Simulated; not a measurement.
Computed results, one entry a study.

```xyz
3
Lattice="3.348 0.000 0.000 0.000 3.348 0.000 1.674 1.674 5.124" Properties=species:S:1:pos:R:3 pbc="T T T" subject="Phonon-limited resistivity of ZrTa2 in the C11b ordering" method="DFT PBEsol, scalar-relativistic, plane waves, PAW" program="unnamed code" settings_of_one_run="cutoff 420 eV, 9×9×9 k-mesh, Methfessel-Paxton occupations, smearing width 0.2 eV, 12×12×12 scattering mesh, 3×3×3 q-mesh" cost="8 runs, 14 min in all on 4 threads of Intel Xeon Platinum 8559C (Emerald Rapids), shared host (the runs of this entry)" notes="The structure was built from a prototype and need not be the compound’s stable phase. The program’s warnings: phonon interpolation lacks quadrupole term. The resistivity is not converged: the component that moves most changes by 54 % between the two finest meshes at 300 K. No spin–orbit coupling, which matters for Ta. The structure is a hand-built model. At 800 K the mean free path from ρℓ/ρ falls to about 0.66 nm in the direction where it is shortest, a few atomic spacings, where real metals begin to saturate below the Boltzmann values. In the run quoted no mode is imaginary at the wavevectors of the 3×3×3 mesh; another run of the session found or stopped at an imaginary mode. A coarser run stopped at an imaginary mode, so the soft modes hang on the meshes. Only scattering by harmonic phonons counts; impurities, grain boundaries and thermal expansion are left out. The structure was built by hand as an ordered model, and its stability against other phases was not tested." run="PBEsol, q 3×3×3, k 9×9×9, scattering 12×12×12" coupling_constant_lambda="1.07" log_mean_phonon_energy_omega_log="11.8 meV" states_at_the_fermi_level="1.87 states/eV/spin/cell" resistivity_at_300_k="31.1, 31.1, 55.4 μΩ cm (xx, yy, zz)" drude_plasma_energy="6.22, 6.22, 4.64 eV (xx, yy, zz)" resistivity_times_mean_free_path="6.03, 6.03, 10.3 × 10⁻¹⁶ Ω m² (xx, yy, zz)" hall_coefficient_at_300_k="10, 10, 6.6 (field along x, y, z) × 10⁻¹¹ m³/C" change_between_its_two_finest_scattering_meshes="λ 0 %, resistivity at 300 K 54 %" time_of_that_run="11 min"
Zr    0.000    0.000    0.000
Ta    3.348    3.348    3.274
Ta    1.674    1.674    1.851
```

[Logs are printed without paths, hosts, clocks, repeated set-up lines and the standing remarks that a program may print on its own settings, such as how far it seeks lower states.]

[Hosts, paths, dates, database ids (printed as entryN), source tags and the programs' standing remarks are cut or masked in the printed files.]
